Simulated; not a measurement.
# MoTe2/MoTe2 (multilayer of trigonal-prismatic sheets): the gap up the ladder of methods, part 2 of 2

Wanted: a ladder of band gaps for MoTe2/MoTe2 (multilayer of trigonal-prismatic sheets), from density functionals to G0W0.

Density functionals, hybrids and G0W0, plane waves, PAW. Known limits of the many-body steps: finite bands, screening cutoff and k mesh; no spin-orbit coupling in G0W0; screening cutoff under 40 eV in some runs.

So far. Step 4 (HSE06 on the 6×6×1 mesh): Over mesh and listed points the gap is 1.051 eV, from k = Γ to k = (0.200, 0.200, 0.000). The least direct gap found is 1.725 eV, at k = (0.333, 0.333, 0.000). On the 6×6×1 mesh alone the same run gives 1.172 eV, so that mesh misses an edge of HSE06: 1.172 − 1.051 = +0.121 eV. HSE06 against PBEsol: 1.051 − 0.648 = +0.403 eV, with the same mesh, files and cutoff, and both edges at the same k points.

In doubt: masses and optical values from hybrid runs of this build are listed as unsure (step 6), which bears on the screening that GW takes from such a start.

### 6. G0W0@HSE06, 9×9×1 mesh, 277 empty bands, screening to 42 eV

This step: G0W0 on HSE06, plane waves, PAW.

input.yaml reads:

```yaml
crystal:
  lattice:
    - [3.4387698212, 0.0, 0.0]
    - [-1.7193849106, 2.9780620229, 0.0]
    - [0.0, 0.0, 43.8]
  atoms:
    - { symbol: Mo, position: [0.3333333333, 0.6666666667, 0.4238334462] }
    - { symbol: Te, position: [0.6666666667, 0.3333333333, 0.4653560059] }
    - { symbol: Te, position: [0.6666666667, 0.3333333333, 0.3824001195] }
    - { symbol: Mo, position: [0.6666666667, 0.3333333333, 0.5761665538] }
    - { symbol: Te, position: [0.3333333333, 0.6666666667, 0.6175998805] }
    - { symbol: Te, position: [0.3333333333, 0.6666666667, 0.5346439941] }
  periodic: [true, true, false]
kpoints:
  mp_grid: { grid: [9, 9, 1] }
hamiltonian:
  xc: hse06
scf:
  occupations: { method: fixed }
gw:
  n_empty_bands: 277
  ecut_chi: 42
  qp_bands: [v2, c2]
  qp_kpoints: band_edges
  screening: { model: contour_deformation }
```

Started as:

```console
$ dft run input.yaml --threads 3 --pin off --max-ram 92160MiB --backend cuda --events-out ev --progress --plain --runs-dir out --devices 1 --max-vram 13GiB
```

Numbers of over 12 decimals in the logs are rounded to 6 here.

The program printed:

```text
GPUs: using 1 of 1 available (devices: 1).
[...]
GPU FFT provider: cuFFT
GPU libraries: cuBLAS 13.8.2, cuFFT 12.4.0, cuSOLVER 12.3.4
Crystal: 6 atoms, lattice volume = 448.550 Å³
Basis set: ecut = 420 eV, 8715 PW (Γ)
Bands: 56, of which v1, the nominal top of the filled ones, is band 46 counted from 1 (45 counted from 0)
Symmetry: 12 space group operations
[...]
k-points: 12 of 81
[...]
1    47     -1.8866   -12.8119    -3.3628   -16.7815  0.7601    -1.2688    -1.2798  root
     1    48     -1.8031   -12.3800    -3.3548   -16.3328  0.7553    -1.1944    -1.2051  root
[...]
11    45     -5.2983   -17.6322     0.6936   -17.4466  0.7473    -4.7941    -4.7904  root
    11    46     -5.0509   -18.1221     0.5845   -18.0948  0.7477    -4.4976    -4.4937  root
    11    47     -3.3284   -15.1783    -3.3443   -19.2505  0.7421    -2.5884    -2.6005  root
    11    48     -3.3284   -15.1783    -3.3443   -19.2505  0.7421    -2.5884    -2.6005  root
[key lines of the parts left out:]
Free energy (F): -37854.966994 eV
Fermi energy:    -4.832372 eV
```

It took 7.2 min on 1 × NVIDIA H100 80GB HBM3 (shared by 6 runs) with 3 threads of AMD EPYC 7R13 (Zen 3), shared host; peak memory 6.6 GiB.

This step gave:

```
bands summed                                    : 323
plane waves in the screening matrix             : 257
G0W0 gap over the corrected points              : 1.257 eV
k of the valence top                            : 0, 0, 0
k of the conduction bottom                      : 0.2222, 0.2222, 0
starting gap on the mesh                        : 1.148 eV
Z at the valence top                            : 0.7676
Z at the conduction bottom                      : 0.7603
least direct G0W0 gap over the corrected points : 1.886 eV
```

Over 10 of 12 irreducible mesh points the G0W0 gap is 1.257 eV, from k = Γ to k = (0.222, 0.222, 0.000). The HSE06 gap of this run on the mesh is 1.148 eV. The two states that bound the G0W0 gap lie that far apart at the start, so the correction of the gap is 1.257 − 1.148 = +0.109 eV. G0W0@HSE06 against G0W0@PBEsol with 642 bands: 1.257 − 1.153 = +0.104 eV. The runs also differ in empty bands (596 and 277) and screening cutoff (eV) (70.0 and 42), so how much of this comes from the start alone is not known.

### 7. The ladder

Each gap is the least one over the points named; times are wall times on shared hosts, not benchmarks. A G0W0 time includes the run's own self-consistent start. Runs with listed points see these and the mesh alone, so an edge that moves elsewhere is missed. Rows marked * are further runs, not shown as steps, whose inputs differ from the G0W0 step on the same start in the columns given; solver thresholds can differ too.

```csv
level,mesh,"files, cutoff","bands summed, screening",points,gap (eV),valence top,conduction bottom,least direct gap (eV),time
PBEsol,6×6×1,"soft_2 PAW, 420 eV",-,mesh and path,0.648,Γ,"(0.200, 0.200, 0.000)",1.261,18 s
PBEsol+SOC,6×6×1,"soft_2 PAW, 420 eV",-,mesh and listed points,0.657,Γ,"(0.200, 0.200, 0.000)",1.190,8.3 s
HSE06,6×6×1,"soft_2 PAW, 420 eV",-,mesh and listed points,1.051,Γ,"(0.200, 0.200, 0.000)",1.725,45 s
G0W0@PBEsol*,9×9×1,"soft_2 PAW, 420 eV","284, 38 eV",10 of 12 irreducible mesh points,1.083,Γ,"(0.222, 0.222, 0.000)",1.678,95 s
G0W0@PBEsol,9×9×1,"soft_2 PAW, 420 eV","642, 70 eV",10 of 12 irreducible mesh points,1.153,Γ,"(0.222, 0.222, 0.000)",1.683,5.2 min
G0W0@HSE06,9×9×1,"soft_2 PAW, 420 eV","323, 42 eV",10 of 12 irreducible mesh points,1.257,Γ,"(0.222, 0.222, 0.000)",1.886,7.2 min
```

### 8. Results

```json
{
 "PBEsol, over mesh and path": "0.648 eV",
 "PBEsol+SOC, over mesh and listed points": "0.657 eV",
 "HSE06, over mesh and listed points": "1.051 eV",
 "G0W0@PBEsol (642 bands, 9×9×1), over 10 of 12 irreducible mesh points": "1.153 eV",
 "G0W0@HSE06, over 10 of 12 irreducible mesh points": "1.257 eV",
 "known limits": "finite bands, screening cutoff and k mesh; no spin-orbit coupling in G0W0; screening cutoff under 40 eV in some runs"
}
```

The rows run from 0.648 eV (PBEsol) to 1.257 eV (G0W0@HSE06). They differ in mesh, bands and screening cutoff of G0W0 and the points over which the gap was sought as well as in level, so only pairs that share these are like for like. PBEsol+SOC against PBEsol: 0.657 − 0.648 = +0.009 eV, with the same mesh, set of files (read in its fully relativistic form for the spin-orbit run) and cutoff, and both edges at the same k points. The spin-orbit run sees mesh and listed points alone, so its gap is an upper bound: the coupling can move an edge off these points, and the change over the zone, its sign included where it is small, is not known. HSE06 against PBEsol: 1.051 − 0.648 = +0.403 eV, with the same mesh, files and cutoff, and both edges at the same k points. G0W0@PBEsol (642 bands, 9×9×1) moves the gap of its own start on the mesh by 1.153 − 0.738 = +0.415 eV, between the same two levels. Over mesh and path, PBEsol puts the conduction bottom at k = (0.200, 0.200, 0.000), where no G0W0 correction was computed. The G0W0 gap over the whole zone is therefore not known from this run; at its settings it can only be equal to or under the 1.153 eV found, and no correction is carried over from another point. For the start itself the gap is 0.648 eV over mesh and path and 0.738 eV on the mesh of the G0W0 run, in runs that differ in mesh (6×6×1 and 9×9×1). G0W0@HSE06 moves the gap of its own start on the mesh by 1.257 − 1.148 = +0.109 eV, between the same two levels. Over mesh and listed points, HSE06 puts the conduction bottom at k = (0.200, 0.200, 0.000), where no G0W0 correction was computed. The G0W0 gap over the whole zone is therefore not known from this run; at its settings it can only be equal to or under the 1.257 eV found, and no correction is carried over from another point. For the start itself the gap is 1.051 eV over mesh and listed points and 1.148 eV on the mesh of the G0W0 run, in runs that differ in mesh (6×6×1 and 9×9×1). What spin-orbit coupling does to the G0W0 levels was not computed, so no sum with the G0W0 gap is formed. For G0W0@PBEsol: from 284 bands and 38 eV to 642 bands and 70 eV the gap moves by 1.153 − 1.083 = +0.070 eV; bands and screening cutoff rise together, so their parts are not told apart. Two runs can't test a law of convergence, so the limit is not known. The other G0W0 rows are shown at one basis each (323 bands), so their distance from the limit is not known here. For G0W0@PBEsol (642 bands, 9×9×1): the program's warnings for this run: eigensolver not converged. The G0W0 runs are scalar-relativistic. No pair of G0W0 runs that differ in the mesh alone is shown (9×9×1 is a supercell whose nearest images lie 31 Å apart), so the error from the mesh is not known here. G0W0 is shown with one set of atomic data (soft_2 PAW), so the error from the files is not known here. A screening cutoff under 40 eV is crude: G0W0@PBEsol with 284 bands at 38 eV.

[Paths, hosts, dates, memory and timing lines, banners, echoed tables and standing remarks are left out of the program output.]

[Logs are printed without paths, hosts, clocks, repeated set-up lines and the standing remarks that a program may print on its own settings, such as how far it seeks lower states.]

[Runs of the session that timed out or met a known fault of the program may be left out.]

[Cells called generated may have been cut or substituted from an entry of the Crystallography Open Database or the Materials Project.]

[Hosts, paths, dates, database ids (printed as entryN), source tags and the programs' standing remarks are cut or masked in the printed files.]
